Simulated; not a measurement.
# Current across vacuum gaps: Ag(100) / 4.75 Å vacuum / Ag(100) and others, part 2 of 2

The current across several gaps between the same faces, first Ag(100) / 4.75 Å vacuum / Ag(100).

unnamed code; plane-wave DFT, PBE, PAW files; density and current solved under bias between two reservoirs (Landauer), atoms on ideal sites; PAW set soft_1.

So far, conductance at 0 V per cell (G₀): step 2 (gap of 4.75 Å) 0.104.

### 3. The sweep at 6.5 Å, gap 6.5 A, plane to plane (continued)

Cell area 8.349 Å². The current through one cell, I by bias:

```csv
bias (V),"current through one cell, I (nA)"
0.000,0
0.600,218
```

I/V at 0.6 V is 0.004685 G0 per cell, against 0.1036 at 4.75 Å.

### 4. The sweep at 3.25 Å, gap 3.25 A, plane to plane

The electrodes are moved to 3.25 Å; the physical settings stay.

The cell differs from the one that the last finished run ended in (c 65.448 → 62.198 Å).

input.yaml

```yaml
crystal:
  lattice:
    - [2.8893797293, 0.0, 0.0]
    - [0.0, 2.8893797293, 0.0]
    - [0.0, 0.0, 62.1982]
  atoms:
    - { symbol: Ag, position: [0.0, 0.0, 0.1125434498] }
    - { symbol: Ag, position: [0.5, 0.5, 0.1453916673] }
    - { symbol: Ag, position: [0.0, 0.0, 0.1782398848] }
    - { symbol: Ag, position: [0.5, 0.5, 0.2110881022] }
    - { symbol: Ag, position: [0.0, 0.0, 0.2439363197] }
    - { symbol: Ag, position: [0.5, 0.5, 0.2767845372] }
    - { symbol: Ag, position: [0.0, 0.0, 0.3096327546] }
    - { symbol: Ag, position: [0.5, 0.5, 0.3424809721] }
    - { symbol: Ag, position: [0.0, 0.0, 0.3753291896] }
    - { symbol: Ag, position: [0.5, 0.5, 0.4081774071] }
    - { symbol: Ag, position: [0.0, 0.0, 0.4410256245] }
    - { symbol: Ag, position: [0.5, 0.5, 0.473873842] }
    - { symbol: Ag, position: [0.5, 0.5, 0.526126158] }
    - { symbol: Ag, position: [0.0, 0.0, 0.5589743755] }
    - { symbol: Ag, position: [0.5, 0.5, 0.5918225929] }
    - { symbol: Ag, position: [0.0, 0.0, 0.6246708104] }
    - { symbol: Ag, position: [0.5, 0.5, 0.6575190279] }
    - { symbol: Ag, position: [0.0, 0.0, 0.6903672454] }
    - { symbol: Ag, position: [0.5, 0.5, 0.7232154628] }
    - { symbol: Ag, position: [0.0, 0.0, 0.7560636803] }
    - { symbol: Ag, position: [0.5, 0.5, 0.7889118978] }
    - { symbol: Ag, position: [0.0, 0.0, 0.8217601152] }
    - { symbol: Ag, position: [0.5, 0.5, 0.8546083327] }
    - { symbol: Ag, position: [0.0, 0.0, 0.8874565502] }
kpoints:
  mp_grid: { grid: [7, 7, 1] }
hamiltonian:
  xc: pbe
  pseudopotentials: { kind: paw, paw: { folder: soft_1 } }
scf:
  occupations: { method: fermi_dirac, width: 0.1 }
  max_iter: 80
output:
  current_voltage:
    leads: [[5, 7], [17, 19]]
    bias: [0.6]
    kmesh: [14, 14]
    de: 0.036
    electrode_ends: [11, 12]
  write_potential: true
  write_density: true
  volumetric_format: npy
```

The run is started by

```console
dft run input.yaml --threads 4 --pin off --max-ram 15360MiB --backend cpu --events-out ev --progress --plain --runs-dir out
```

Numbers of over 12 decimals in the logs are rounded to 6 here.

The program printed:

```text
[...]
Crystal: 24 atoms, lattice volume = 519.263 Å³
Basis set: ecut = 420 eV, 10115 PW (Γ)
Bands: 274, of which v1, the nominal top of the filled ones, is band 228 counted from 1 (227 counted from 0)
Symmetry: 16 space group operations
[...]
k-points: 10 of 49
[...]
k-point 2: bands = [... 224 lower, 9.7901, 9.8150, 10.1621, 10.4192, 10.9775, 11.2917, 11.9096, 12.2869, ... 42 higher]
  k-point 9: bands = [... 224 lower, 14.9338, 14.9470, 15.3322, 15.3807, 15.4663, 15.6336, 15.9058, 16.0003, ... 42 higher]
--- Current–voltage curve ---
[...]
electrodes : end at 29.47 and 32.72 Å
  density    : 287 bands, filled at a thermal energy of 1.000e-1 eV; current at 300 K
[...]
At 0 V the conductance is 4.6729e-5 S, 5.5972e14 S/m².
[key lines of the parts left out:]
SCF converged after 9 iterations
Free energy (F): -182173.581297 eV
Fermi energy:    12.693843 eV
```

Run time: 2.7 min. Hardware: 4 threads of Intel Xeon Platinum 8375C at 2.90GHz (Ice Lake), shared host; peak memory 4.1 GiB.

This step gave:

```
free energy                               : -182173.5813 eV
energy at zero smearing                   : -182173.4987 eV
Fermi energy                              : 12.69 eV
conductance at 0 V                        : 5.60e14 S/m²
conductance at 0 V per cell               : 0.6031 G₀
current at 0.6 V                          : 2.78e-5 A
voltage drop at 0.6 V                     : 0.2302 V
I/V at the lowest positive bias, per cell : 0.5981 G₀
```

Cell area 8.349 Å². Current through one cell, I against bias:

```csv
bias (V),"current through one cell, I (μA)"
0.000,0
0.600,27.8
```

I/V at 0.6 V is 0.5981 G0 per cell, against 0.004685 at 6.5 Å.

By hand for the two widest gaps: β = ln(0.104/0.00468) / (6.5 − 4.75) Å = 1.77 Å⁻¹, and ħ²β²/8m = 0.9525 eV Å² × β² = 2.98 eV.

### 5. The ladder

Times are for 4 threads of Intel Xeon Platinum 8375C at 2.90GHz (Ice Lake), shared host. The series side by side:

```
no.  gap (A, plane to plane)  I/V at the lowest positive bias, per cell (G₀)  current at 0.6 V (A)     time  memory (GiB)
  1                     3.25                                          0.5981               2.78e-5  2.7 min           4.1
  2                     4.75                                          0.1036               4.82e-6  2.8 min           4.6
  3                      6.5                                        0.004685               2.18e-7  2.9 min           4.3
```

The runs together. Transmission per spin at 0 V, zone mean against energy, zero at the Fermi level:

```csv
energy (eV),3.25,4.75,6.5
-0.288,0.570,0.0851,0.00313
-0.252,0.575,0.0873,0.00328
-0.216,0.579,0.0894,0.00343
-0.180,0.581,0.0916,0.00359
-0.144,0.584,0.0938,0.00376
-0.108,0.589,0.0961,0.00394
-0.072,0.593,0.0985,0.00413
-0.036,0.598,0.101,0.00433
0.000,0.603,0.103,0.00454
0.036,0.608,0.106,0.00476
0.072,0.615,0.109,0.00500
0.108,0.618,0.111,0.00524
0.144,0.601,0.112,0.00547
0.180,0.595,0.114,0.00574
0.216,0.621,0.118,0.00604
0.252,0.628,0.121,0.00635
0.288,0.633,0.124,0.00667
```

### 6. What came out

```
I/V at 0.6 V, gap 3.25 Å                      : 0.5981 G0 per cell
I/V at 0.6 V, gap 4.75 Å                      : 0.1036 G0 per cell
I/V at 0.6 V, gap 6.5 Å                       : 0.004685 G0 per cell
decay constant β over all gaps                : 1.50 Å⁻¹
decay constant β between the two widest gaps  : 1.77 Å⁻¹
apparent barrier ħ²β²/8m from the widest gaps : 2.98 eV
```

Between the two widest gaps the current (at 0.6 V) falls by a factor of 5.9 per ångström (β = 1.8 Å⁻¹), an apparent barrier of 3.0 eV. The gaps are counted from plane to plane of nuclei. Over all gaps β is 1.5 Å⁻¹, lower, since the current saturates towards contact (0.60 G0 per cell at 3.25 Å). An apparent barrier under the work function is expected while the two surface potentials overlap. At 0.6 V the share of the bias that falls between the cuts in the two leads rises from 38 % at 3.25 Å to 99.2 % at 6.5 Å. On every other k-point the current at 3.25 Å differs by up to 4.9 % (at 0.6 V), a sign, though no proof, that the mesh serves.

[Logs are printed without paths, hosts, clocks, repeated set-up lines and the standing remarks that a program may print on its own settings, such as how far it seeks lower states.]

[Hosts, paths, dates, database ids (printed as entryN), source tags and the programs' standing remarks are cut or masked in the printed files.]
